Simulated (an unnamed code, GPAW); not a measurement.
# ethane-1,2-dithiol between two Cu chains: relaxation, then transmission at several levels, part 2 of 3

Wanted: T(E) of ethane-1,2-dithiol between two Cu chains at a relaxed geometry in two programs, beside the unrelaxed structure.

GPAW 26.7.0 and the unnamed code; unnamed-code plane waves; relaxation of the junction with the lead ends held (the session's first sound run).

So far. Step 2 (Relaxation): The relaxation lowered the energy of the cell by 1.33 eV.

### 3. Plane-wave reference (PBE) (continued)

Valence density in the cb plane at fractional x = 0.500, with atoms of Cu and H and C within 0.2 Å of it. It is the smooth field of the valence electrons, not physical close to the nuclei.

Values in e/Å³, 13 rows by 16 columns, each cell a mean:
```
 0  0  0  0  0  0  0  0  0  0  0  0  0  0  0  0
 0  0  0  0  0  0  0  0  0  0  0  0  0  0  0  0
 0  0  0  0  0  0  0  0  0  0  0  0  0  0  0  0
 0  0  0  0  0  0  0  0  0  0  0  0  0  0  0  0
 0  0  0  0  0  0  0  0  1  0  0  1  0  0  0  0
 0  5  0  0  0  2  0  0  1  1  1  1  1  9  1  1
 1 25  1  0  1 21  2  1  1  1  1  1  1 17  1  0
 0  2  0  0  0  3  1  1  1  1  1  0  0  1  0  0
 0  0  0  0  0  0  0  1  0  0  1  0  0  0  0  0
 0  0  0  0  0  0  0  0  0  0  0  0  0  0  0  0
 0  0  0  0  0  0  0  0  0  0  0  0  0  0  0  0
 0  0  0  0  0  0  0  0  0  0  0  0  0  0  0  0
 0  0  0  0  0  0  0  0  0  0  0  0  0  0  0  0
```
Columns run along c (16.0 Å, from fractional 0.21 to 0.70 of the cell), rows up along b (9.0 Å). Atoms in or near the plane, at fractional coordinates: Cu at (0.25, 0.50), Cu at (0.38, 0.49), H at (0.48, 0.65), C at (0.52, 0.47), H at (0.52, 0.35), Cu at (0.62, 0.51).

The largest of the program's own error estimates on the conductance is 2094 %. T at the Fermi level is 0.00344 of 1 open channels a spin.

### 4. GPAW, dzp

The script solves lead and junction separately, takes H and S in the orbital basis, and joins semi-infinite leads through their self-energies; the dzp basis is the working standard.

This step: GPAW LCAO, PAW setups; Landauer transmission from Green's functions with principal layers (ASE), zero bias (GPAW 26.7.0).

run.py reads:

```python
import json
import numpy as np
from ase import Atoms
from ase.transport.calculators import TransportCalculator
from gpaw import GPAW, FermiDirac
from gpaw.lcao.tools import get_lcao_hamiltonian
from scipy.linalg import eigh

# The junction with lead layers at both ends, along the third cell vector
device = Atoms(
    ['Cu', 'Cu', 'Cu', 'Cu', 'Cu', 'Cu', 'S', 'H', 'H', 'C', 'C', 'H', 'H', 'S', 'Cu', 'Cu', 'Cu', 'Cu', 'Cu', 'Cu'],
    positions=[
        [4.67251, 4.50000, 1.15000],
        [4.67251, 4.50000, 3.45000],
        [4.67251, 4.50000, 5.75000],
        [4.67251, 4.50000, 8.05000],
        [3.79011, 3.92288, 10.13947],
        [4.82632, 4.37476, 12.19634],
        [5.21732, 3.73378, 14.18477],
        [5.94365, 4.20887, 16.99030],
        [4.83448, 5.82397, 15.39626],
        [4.46795, 4.79526, 15.49861],
        [4.85281, 4.21638, 16.86851],
        [4.48763, 3.18708, 16.97025],
        [3.37702, 4.80428, 15.37767],
        [4.10021, 5.27635, 18.18169],
        [4.51083, 4.63356, 20.16604],
        [5.53424, 5.10296, 22.22441],
        [4.67251, 4.50000, 24.31377],
        [4.67251, 4.50000, 26.61377],
        [4.67251, 4.50000, 28.91377],
        [4.67251, 4.50000, 31.21377]],
    cell=[[9.34503, 0.0, 0.0], [0.0, 9.0, 0.0], [0.0, 0.0, 32.36377]],
    pbc=True)

# One principal layer of the lead: the first 3 atoms of the device
lead = Atoms(
    ['Cu', 'Cu', 'Cu'],
    positions=[
        [4.67251, 4.50000, 1.15000],
        [4.67251, 4.50000, 3.45000],
        [4.67251, 4.50000, 5.75000]],
    cell=[[9.34503, 0.0, 0.0], [0.0, 9.0, 0.0], [0.0, 0.0, 6.9]],
    pbc=True)

settings = dict(mode='lcao', basis='dzp', xc='PBE', h=0.2,
                occupations=FermiDirac(0.1), maxiter=250,
                mixer=dict(beta=0.1, nmaxold=8, weight=100.0),
                convergence=dict(density=0.0001))
energies = np.arange(-2, 2 + 1e-9, 0.025)
eta = 0.0001
n1, n2 = 1, 1
# k and -k transmit alike, so half of the mesh across the current serves
mesh = [(i, j) for i in range(n1) for j in range(n2) if (i, j) <= (-i % n1, -j % n2)]
weights = np.array([1 if (i, j) == (-i % n1, -j % n2) else 2 for i, j in mesh]) / (n1 * n2)

# [... helper functions left out ...]
fermi_lead = ground_state(lead, (1, 1, 16), 'lead.txt')
fermi_device = ground_state(device, (1, 1, 3), 'device.txt')
# [... loop over the mesh left out, but for ...]
        # Shift the lead onto the potential of the device's first layer
        shift = ((H[:, 0, 0] - H0[:, 0, 0]) / S0[0, 0]).real.mean()
# [...]
kT = 8.617333e-5 * 300
bias = [0.1, 0.2, 0.5, 1.0, 1.5, 2.0]
# [... integrals and printing left out ...]
```

Command:

```console
$ OMP_NUM_THREADS=1 OPENBLAS_NUM_THREADS=1 python run.py
```

This step gave:

```
conductance                                    : 0.04487 G₀
largest coupling past the next principal layer : 4.59e-5 eV
largest misfit of the first principal layer    : 0.03720 eV
shift that aligns the lead                     : -0.001884 eV
basis functions of the junction                : 252
basis functions of a principal layer           : 45
transmission at the Fermi level (one spin)     : 0.005260
```

One spin. The transmission, zone mean by energy, zero at the Fermi level:

```
energy (eV)  transmission, zone mean
     -2.000                   5.6e-4
     -1.900                   8.0e-4
     -1.800                  0.00119
     -1.700                  0.00674
     -1.625                    0.985
     -1.600                    0.380
     -1.500                   0.0478
     -1.400                    0.671
     -1.350                    0.998
     -1.300                    0.989
     -1.200                   0.0275
     -1.100                    0.127
     -1.000                   0.0665
     -0.900                   0.0179
     -0.800                    0.431
     -0.700                    0.152
     -0.600                   0.0957
     -0.500                   0.0494
     -0.400                    0.172
     -0.300                    0.993
     -0.200                    0.906
     -0.175                    0.987
     -0.100                    0.532
      0.000                  0.00526
      0.100                  0.00262
      0.200                  0.00673
      0.300                  0.00815
      0.400                  0.00832
      0.500                  0.00803
      0.600                  0.00761
      0.700                  0.00720
      0.800                  0.00686
      0.900                  0.00661
      1.000                  0.00646
      1.100                  0.00642
      1.200                  0.00649
      1.300                  0.00668
      1.400                  0.00702
      1.500                  0.00751
      1.600                  0.00821
      1.700                  0.00917
      1.800                   0.0105
      1.900                   0.0123
      2.000                   0.0148
```

Not self-consistent under bias; the bias window is split evenly. Current through one cell, from the zero-bias transmission against bias:

```
bias (V)  current through one cell, from the zero-bias transmission (μA)
   0.100                                                           0.486
   0.200                                                            1.82
   0.500                                                            11.3
   1.000                                                            20.5
   1.500                                                            23.1
   2.000                                                            25.5
```

The transmission of the three most open eigenchannels by energy, zero at the Fermi level:

```
energy (eV)  channel 1  channel 2  channel 3
     -2.000     5.6e-4          0          0
     -1.900     8.0e-4          0          0
     -1.800    0.00119          0          0
     -1.700    0.00595     7.9e-4     3.6e-7
     -1.600      0.379    0.00127     1.7e-7
     -1.500     0.0447    0.00302     3.0e-6
     -1.400      0.663    0.00784     2.4e-6
     -1.300      0.907     0.0820     1.3e-5
     -1.200     0.0183    0.00921     2.6e-5
     -1.100     0.0755     0.0514     5.3e-4
     -1.000     0.0492     0.0149    0.00233
     -0.900     0.0106    0.00548    0.00183
     -0.800      0.379     0.0496    0.00255
     -0.700     0.0957     0.0479    0.00801
     -0.600     0.0788     0.0152    0.00163
     -0.500     0.0369     0.0122     2.6e-4
     -0.400      0.170    0.00176     2.4e-5
     -0.300      0.993     2.3e-4     7.7e-6
     -0.200      0.906     3.7e-5     1.1e-6
     -0.100      0.532          0          0
      0.000    0.00526          0          0
      0.100    0.00262          0          0
      0.200    0.00673          0          0
      0.300    0.00815          0          0
      0.400    0.00832          0          0
      0.500    0.00803          0          0
      0.600    0.00761          0          0
      0.700    0.00720          0          0
      0.800    0.00686          0          0
      0.900    0.00661          0          0
      1.000    0.00646          0          0
      1.100    0.00642          0          0
      1.200    0.00649          0          0
      1.300    0.00668          0          0
      1.400    0.00702          0          0
      1.500    0.00751          0          0
      1.600    0.00821          0          0
      1.700    0.00917          0          0
      1.800     0.0105          0          0
      1.900     0.0123          0          0
      2.000     0.0148          0          0
```

At the Fermi level T is 0.00526 against 0.00344 in plane waves. One computed point stands apart from its neighbours (T = 1.3e-4 at 0.05 eV, between 4.9e-4 and 0.00121), which enters the thermal average. Couplings past the next layer reach 4.6e-5 eV, small enough to drop; the matrix elements of the cell's first layer differ from the bulk lead's by up to 0.037 eV. That layer keeps its own values in the calculation, and only beyond it is the lead taken as perfect. The Fermi levels of lead and junction count from different zeros of potential, one for each periodic cell; with both set to zero, the small remaining shift is what aligns them. By hand: G = 0.04487 × 77.48 μS = 3.48 μS, a resistance of 288 kΩ; at 0.1 V a linear junction would pass 0.348 μA, and the integral over the bias window gives 0.486 μA.

### 5. GPAW, szp: basis = "szp(dzp)"

One radial function a shell plus polarisation makes the matrices smaller; the question is what that costs.

Changes to run.py since step 4:

```diff
@@ -45,3 +45,3 @@
 
-settings = dict(mode='lcao', basis='dzp', xc='PBE', h=0.2,
+settings = dict(mode='lcao', basis='szp(dzp)', xc='PBE', h=0.2,
                 occupations=FermiDirac(0.1), maxiter=250,
```

This step gave:

- conductance: 0.07260 G₀
- largest coupling past the next principal layer: 4.61e-5 eV
- largest misfit of the first principal layer: 0.04800 eV
- shift that aligns the lead: -0.01730 eV
- basis functions of the junction: 160
- basis functions of a principal layer: 27
- transmission at the Fermi level (one spin): 0.01421

One spin. Transmission, zone mean against energy, zero at the Fermi level:

energy (eV), log10 transmission, zone mean and a bar from the least value:
```
   -2.000       -2.7 #####
   -1.800       -3.2 
   -1.725       -0.2 ############################
   -1.600       -2.0 ###########
   -1.450        0.0 ##############################
   -1.400       -0.8 #######################
   -1.200       -1.1 ####################
   -1.100       -0.4 ##########################
   -1.000       -1.1 ###################
   -0.800       -0.9 ######################
   -0.600       -1.1 ####################
   -0.400       -0.4 ##########################
   -0.325        0.0 ##############################
   -0.200       -0.1 #############################
   -0.150        0.0 ##############################
    0.000       -1.8 #############
    0.200       -2.3 #########
    0.400       -2.1 ##########
    0.600       -2.1 ##########
    0.800       -2.2 ##########
    1.000       -2.2 ##########
    1.200       -2.1 ##########
    1.400       -2.1 ###########
    1.600       -2.0 ############
    1.800       -1.9 #############
    2.000       -1.7 ##############
```

The conductance, 0.0726 G₀, lies 62 % above that of the dzp run.

### 6. Minimal basis

The minimal basis is the cheapest rung: no second zeta and no polarisation.

Changes to run.py since step 5:

```diff
@@ -45,3 +45,3 @@
 
-settings = dict(mode='lcao', basis='szp(dzp)', xc='PBE', h=0.2,
+settings = dict(mode='lcao', basis='sz(dzp)', xc='PBE', h=0.2,
                 occupations=FermiDirac(0.1), maxiter=250,
```

Numbers from this step:

```
conductance                                    : 0.03972 G₀
largest coupling past the next principal layer : 4.64e-5 eV
largest misfit of the first principal layer    : 0.06517 eV
shift that aligns the lead                     : -0.03452 eV
basis functions of the junction                : 92
basis functions of a principal layer           : 18
transmission at the Fermi level (one spin)     : 9.83e-4
```

The conductance, 0.0397 G₀, lies 11 % below that of the dzp run. One computed point stands apart from its neighbours (T = 1.3e-4 at 0.025 eV, between 9.8e-4 and 0.00149), which enters the thermal average.

### 7. LDA in the dzp basis: xc = "LDA"

Back in the dzp basis, the functional changes from PBE to LDA, to set the spread between functionals beside that between bases.

Changes to run.py since step 6:

```diff
@@ -45,3 +45,3 @@
 
-settings = dict(mode='lcao', basis='sz(dzp)', xc='PBE', h=0.2,
+settings = dict(mode='lcao', basis='dzp', xc='LDA', h=0.2,
                 occupations=FermiDirac(0.1), maxiter=250,
```

Numbers from this step:

| Property | Result |
| --- | --- |
| conductance | 0.06404 G₀ |
| largest coupling past the next principal layer | 3.59e-5 eV |
| largest misfit of the first principal layer | 0.04200 eV |
| shift that aligns the lead | -0.003573 eV |
| basis functions of the junction | 252 |
| basis functions of a principal layer | 45 |
| transmission at the Fermi level (one spin) | 0.009895 |

One spin. Transmission, zone mean against energy, zero at the Fermi level:

```
energy (eV)  transmission, zone mean
     -2.000                   7.7e-5
     -1.900                   2.4e-4
     -1.800                   3.4e-4
     -1.700                    0.275
     -1.650                    0.980
     -1.600                    0.107
     -1.500                   0.0688
     -1.400                    0.959
     -1.375                    0.983
     -1.325                    0.954
     -1.300                    0.146
     -1.200                   0.0321
     -1.100                    0.199
     -1.000                   0.0513
     -0.900                   0.0170
     -0.800                    0.383
     -0.700                    0.128
     -0.600                   0.0808
     -0.500                   0.0538
     -0.400                    0.133
     -0.300                    0.994
     -0.200                    0.845
     -0.150                    0.994
     -0.100                    0.735
      0.000                  0.00989
      0.100                  0.00193
      0.200                  0.00618
      0.300                  0.00777
      0.400                  0.00806
      0.500                  0.00784
      0.600                  0.00748
      0.700                  0.00712
      0.800                  0.00683
      0.900                  0.00662
      1.000                  0.00652
      1.100                  0.00653
      1.200                  0.00665
      1.300                  0.00690
      1.400                  0.00731
      1.500                  0.00789
      1.600                  0.00870
      1.700                  0.00980
      1.800                   0.0113
      1.900                   0.0133
      2.000                   0.0162
```

The conductance, 0.0640 G₀, lies 43 % above that of the dzp run. One computed point stands apart from its neighbours (T = 1.1e-6 at 0.05 eV, between 0.00160 and 6.5e-4), which enters the thermal average.

### 8. Without the relaxation: geometry = "as built"

The dzp basis with PBE on the structure as first built shows what the relaxation was worth.

Changes to run.py since step 7:

```diff
@@ -16,14 +16,14 @@
         [4.67251, 4.50000, 8.05000],
-        [3.79011, 3.92288, 10.13947],
-        [4.82632, 4.37476, 12.19634],
-        [5.21732, 3.73378, 14.18477],
-        [5.94365, 4.20887, 16.99030],
-        [4.83448, 5.82397, 15.39626],
-        [4.46795, 4.79526, 15.49861],
-        [4.85281, 4.21638, 16.86851],
-        [4.48763, 3.18708, 16.97025],
-        [3.37702, 4.80428, 15.37767],
-        [4.10021, 5.27635, 18.18169],
-        [4.51083, 4.63356, 20.16604],
-        [5.53424, 5.10296, 22.22441],
+        [4.67251, 4.50000, 10.35000],
+        [4.67251, 4.50000, 12.65000],
+        [3.52996, 3.67930, 14.48224],
+        [6.09502, 4.64038, 15.60454],
+        [3.80853, 5.70037, 15.73897],
+        [3.95424, 4.63962, 15.96873],
+        [5.39079, 4.36037, 16.39503],
+        [5.53649, 3.29962, 16.62480],
+        [3.25000, 4.35961, 16.75923],
+        [5.81507, 5.32069, 17.88152],
+        [4.67251, 4.50000, 19.71377],
+        [4.67251, 4.50000, 22.01377],
         [4.67251, 4.50000, 24.31377],
@@ -45,3 +45,3 @@
 
-settings = dict(mode='lcao', basis='dzp', xc='LDA', h=0.2,
+settings = dict(mode='lcao', basis='dzp', xc='PBE', h=0.2,
                 occupations=FermiDirac(0.1), maxiter=250,
```

Numbers from this step:

* conductance: 0.02853 G₀
* largest coupling past the next principal layer: 4.59e-5 eV
* largest misfit of the first principal layer: 0.03048 eV
* shift that aligns the lead: -0.004131 eV
* transmission at the Fermi level (one spin): 0.01673

One spin. Table of transmission, zone mean by energy, zero at the Fermi level:

```
energy (eV)  transmission, zone mean
     -2.000                    0.302
     -1.900                    0.243
     -1.800                  0.00265
     -1.725                    0.886
     -1.700                    0.598
     -1.600                    0.262
     -1.500                    0.210
     -1.400                    0.242
     -1.300                    0.335
     -1.200                    0.864
     -1.100                     1.05
     -1.000                    0.133
     -0.900                    0.119
     -0.800                    0.128
     -0.700                    0.133
     -0.600                    0.179
     -0.500                    0.158
     -0.400                    0.322
     -0.300                    0.664
     -0.200                     1.03
     -0.100                    0.807
      0.000                   0.0167
      0.100                   0.0118
      0.200                  0.00722
      0.300                  0.00424
      0.400                  0.00239
      0.500                  0.00127
      0.600                   6.1e-4
      0.700                   2.4e-4
      0.800                   5.5e-5
      0.900                   2.0e-7
      1.000                   3.3e-5
      1.100                   1.3e-4
      1.200                   2.7e-4
      1.300                   4.4e-4
      1.400                   6.4e-4
      1.500                   8.6e-4
      1.600                  0.00109
      1.700                  0.00132
      1.800                  0.00156
      1.900                  0.00178
      2.000                  0.00199
```

The conductance, 0.0285 G₀, lies 36 % below that of the dzp run. At -0.125 eV T drops to or jumps from 0.298 where the lead's channel count changes: a band edge of the lead lies in the thermal window, and enters the average.

### 9. All levels side by side

Times are wall times on the hardware named with each run. The series side by side:

```
no.      run  conductance (G₀)     time  memory (GiB)
  1   pw PBE           0.03364  3.5 min           3.7
  2      dzp           0.04487        -             -
  3      szp           0.07260        -             -
  4       sz           0.03972        -             -
  5  dzp LDA           0.06404        -             -
  6  asbuilt           0.02853        -             -
```

(Part 2 of 3 ends here.)

[Logs are printed without paths, hosts, clocks, repeated set-up lines and the standing remarks that a program may print on its own settings, such as how far it seeks lower states.]

[Hosts, paths, dates, database ids (printed as entryN), source tags and the programs' standing remarks are cut or masked in the printed files.]
